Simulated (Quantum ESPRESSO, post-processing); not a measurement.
# puckered GeS, 1 layer, stepped through biaxial strain, part 2 of 2

What law, if any, do the results for puckered GeS, 1 layer follow against biaxial strain?

Quantum ESPRESSO 7.5; plane-wave DFT, PBE, GBRV ultrasoft pseudopotentials.

So far. Step 7 (Relaxation with pw.x, -3 %): The relaxation lowers the energy by 8 meV an atom. Step 9 (Relaxing the ions, 3 %): The relaxation lowers the energy by 7 meV an atom.

## (10) Self-consistent run, 3 %

The input, m7.scf.in:

```
&control
  prefix = 'm7.scf'
  outdir = './out'
  pseudo_dir = './pseudo'
  calculation = 'scf'
  tprnfor = .true.
/
&system
  ibrav = 0
  nat = 4
  ntyp = 2
  ecutwfc = 40
  ecutrho = 200
  occupations = 'smearing'
  smearing = 'fd'
  degauss = 0.002
  nbnd = 24
/
&electrons
  conv_thr = 1e-09
  mixing_beta = 0.4
  electron_maxstep = 120
  mixing_mode = 'plain'
/
ATOMIC_SPECIES
  Ge  72.6300  ge_pbe_v1.4.uspp.F.UPF
  S   32.0600  s_pbe_v1.4.uspp.F.UPF
CELL_PARAMETERS angstrom
  4.65005679235000 0.00000000000000 0.00000000000000
  0.00000000000000 3.74960480236000 0.00000000000000
  0.00000000000000 0.00000000000000 17.44000000000000
ATOMIC_POSITIONS crystal
  Ge  0.075871152500 0.000000000000 0.426895233100
  S   0.424128847500 0.500000000000 0.440508275000
  S   0.924128847500 0.000000000000 0.559491725000
  Ge  0.575871152500 0.500000000000 0.573104766900
K_POINTS automatic
  8 8 1 0 0 0
```

Started as:

```
$ OMP_NUM_THREADS=1 mpirun -n 4 pw.x -nk 4 -in m7.scf.in > m7.scf.out
```

It took 39 s on 4 MPI ranks of Arm Neoverse V1, shared host; peak memory 0.74 GiB; 2.6 min of CPU time.

Numbers from this step:

- free energy: -6470.3645 eV
- Fermi energy: -0.8324 eV
- valence top, on the run's zero: -1.851 eV
- conduction bottom, on the run's zero: 0.09659 eV
- gap by band count: 1.947 eV

## (11) Relaxation with pw.x, 4 %

The input, m8.relax.in:

```
&control
  prefix = 'm8.relax'
  outdir = './out'
  pseudo_dir = './pseudo'
  nstep = 40
  forc_conv_thr = 0.0003
  calculation = 'relax'
  tstress = .true.
/
&system
  ibrav = 0
  nat = 4
  ntyp = 2
  ecutwfc = 50
  ecutrho = 250
  occupations = 'smearing'
  smearing = 'fd'
  degauss = 0.002
/
&electrons
  conv_thr = 1e-09
  mixing_beta = 0.4
  electron_maxstep = 120
  mixing_mode = 'plain'
/
&ions
/
ATOMIC_SPECIES
  Ge  72.6300  ge_pbe_v1.4.uspp.F.UPF
  S   32.0600  s_pbe_v1.4.uspp.F.UPF
CELL_PARAMETERS angstrom
  4.69520297480000 0.00000000000000 0.00000000000000
  0.00000000000000 3.78600873248000 0.00000000000000
  0.00000000000000 0.00000000000000 17.44000000000000
ATOMIC_POSITIONS crystal
  Ge  0.068135627500 0.000000000000 0.426337155400
  S   0.431864372500 0.500000000000 0.439249835700
  S   0.931864372500 0.000000000000 0.560750164300
  Ge  0.568135627500 0.500000000000 0.573662844600
K_POINTS automatic
  8 8 1 0 0 0
```

Started as:

```
$ OMP_NUM_THREADS=1 mpirun -n 4 pw.x -nk 4 -in m8.relax.in > m8.relax.out
```

Elapsed: 8.7 min, on 4 MPI ranks; peak memory 1 GiB.

Step by step:

| step | energy less that of the first step (eV) | largest force (eV/Å) |
| --- | --- | --- |
| 1 | 0.0000 | 0.4939 |
| 2 | -0.0153 | 0.4024 |
| 3 | -0.0287 | 0.2981 |
| 4 | -0.0416 | 0.1375 |
| 5 | -0.0454 | 0.0368 |
| 6 | -0.0454 | 0.0323 |
| 7 | -0.0455 | 0.0282 |
| 8 | -0.0457 | 0.0264 |
| 9 | -0.0459 | 0.0253 |
| 10 | -0.0461 | 0.0220 |
| 11 | -0.0464 | 0.0152 |
| 12 | -0.0464 | 0.0086 |
| 13 | -0.0464 | 0.0064 |

The atoms that moved most (Å):

| atom | dx | dy | dz | length |
| --- | --- | --- | --- | --- |
| S2 | -0.049 | 0.000 | 0.031 | 0.057 |
| S3 | -0.049 | 0.000 | -0.031 | 0.057 |
| Ge4 | 0.049 | 0.000 | -0.012 | 0.050 |
| Ge1 | 0.049 | 0.000 | 0.012 | 0.050 |

Final coordinates:

```xyz
4
Lattice="4.6952 0.0000 0.0000 0.0000 3.7860 0.0000 0.0000 0.0000 17.4400" Properties=species:S:1:pos:R:3
Ge    0.3685    0.0000    7.4478
S     1.9791    1.8930    7.6911
S     4.3267    0.0000    9.7489
Ge    2.7161    1.8930    9.9922
```

The relaxation lowers the energy by 12 meV an atom.

Read from the output:

```
free energy  : -6470.3504 eV
Fermi energy : -0.9286 eV
```

## (12) SCF with pw.x, 4 %

The input, m8.scf.in:

```
&control
  prefix = 'm8.scf'
  outdir = './out'
  pseudo_dir = './pseudo'
  calculation = 'scf'
  tprnfor = .true.
/
&system
  ibrav = 0
  nat = 4
  ntyp = 2
  ecutwfc = 40
  ecutrho = 200
  occupations = 'smearing'
  smearing = 'fd'
  degauss = 0.002
  nbnd = 24
/
&electrons
  conv_thr = 1e-09
  mixing_beta = 0.4
  electron_maxstep = 120
  mixing_mode = 'plain'
/
ATOMIC_SPECIES
  Ge  72.6300  ge_pbe_v1.4.uspp.F.UPF
  S   32.0600  s_pbe_v1.4.uspp.F.UPF
CELL_PARAMETERS angstrom
  4.69520297480000 0.00000000000000 0.00000000000000
  0.00000000000000 3.78600873248000 0.00000000000000
  0.00000000000000 0.00000000000000 17.44000000000000
ATOMIC_POSITIONS crystal
  Ge  0.078482122100 0.000000000000 0.427053393400
  S   0.421517877900 0.500000000000 0.441004808200
  S   0.921517877900 0.000000000000 0.558995191800
  Ge  0.578482122100 0.500000000000 0.572946606600
K_POINTS automatic
  8 8 1 0 0 0
```

Started as:

```
$ OMP_NUM_THREADS=1 mpirun -n 4 pw.x -nk 4 -in m8.scf.in > m8.scf.out
```

The job ended after 39 s (4 MPI ranks; peak memory 0.57 GiB).

Read from the output:

| Item | Value |
| --- | --- |
| free energy | -6470.3389 eV |
| Fermi energy | -0.9281 eV |
| valence top, on the run's zero | -1.928 eV |
| conduction bottom, on the run's zero | -0.03282 eV |
| gap by band count | 1.895 eV |

## (13) The series side by side

The series in one table, energies over the lowest:

| biaxial strain | energy (eV) | gap along the path (eV) | upper vacuum level over the valence top of the mesh (eV) | lower vacuum level over that top (eV) |
| --- | --- | --- | --- | --- |
| -4 % | 0.0915 | 1.19 | 4.654 | 4.654 |
| -3 % | 0.0499 | 1.351 | 4.783 | 4.783 |
| -2 % | 0.0217 | 1.507 | 4.906 | 4.906 |
| -1 % | 0.0056 | 1.665 | 5.03 | 5.03 |
| 0 % | 0.0000 | 1.777 | 5.118 | 5.118 |
| 1 % | 0.0040 | 1.841 | 5.156 | 5.156 |
| 2 % | 0.0163 | 1.899 | 5.18 | 5.18 |
| 3 % | 0.0358 | 1.947 | 5.194 | 5.194 |
| 4 % | 0.0618 | 1.895 | 5.212 | 5.212 |

## (14) The arithmetic

A parabola through the energies within ±2 % has E = 47.40 eV × ε² -0.124 eV × ε; for the curvature, over A = 16.435 Å² this is 47.40 × 1/16.435 × 16.02 = 46 N/m.

## (15) Results

```yaml
c11_c22_2_c12: 46 N/m
gap_along_the_path_at_minus_4_and_at_4: 1.19, 1.89 eV
upper_vacuum_level_over_the_valence_top_of_the_mesh_at_minus_4_and_at_4: 4.65, 5.21 eV
lower_vacuum_level_over_that_top_at_minus_4_and_at_4: 4.65, 5.21 eV
```

In words: The series holds 9 members; (C11 + C22)/2 + C12: 46 N/m (PBE, GBRV ultrasoft). The energy is lowest near zero strain. From -4 % to 4 % the gap along the path goes from 1.19 to 1.89 eV by way of 1.95 at 3 %. From -4 % to 4 % the upper vacuum level over the valence top of the mesh rises from 4.65 to 5.21 eV. From -4 % to 4 % the lower vacuum level over that top rises from 4.65 to 5.21 eV. Semilocal gaps are too small; the 1×1 cell can't ripple over many cells under compression as a free sheet would. No spin-orbit coupling.

[Logs are printed without paths, hosts, clocks, repeated set-up lines and the standing remarks that a program may print on its own settings, such as how far it seeks lower states.]

[Hosts, paths, dates, database ids (printed as entryN), source tags and the programs' standing remarks are cut or masked in the printed files.]

[Maps of the electrostatic potential energy from the unnamed code leave out the sawtooth potential of an applied field or a dipole correction, so their vacuum need not be flat; planar profiles and work functions include it.]
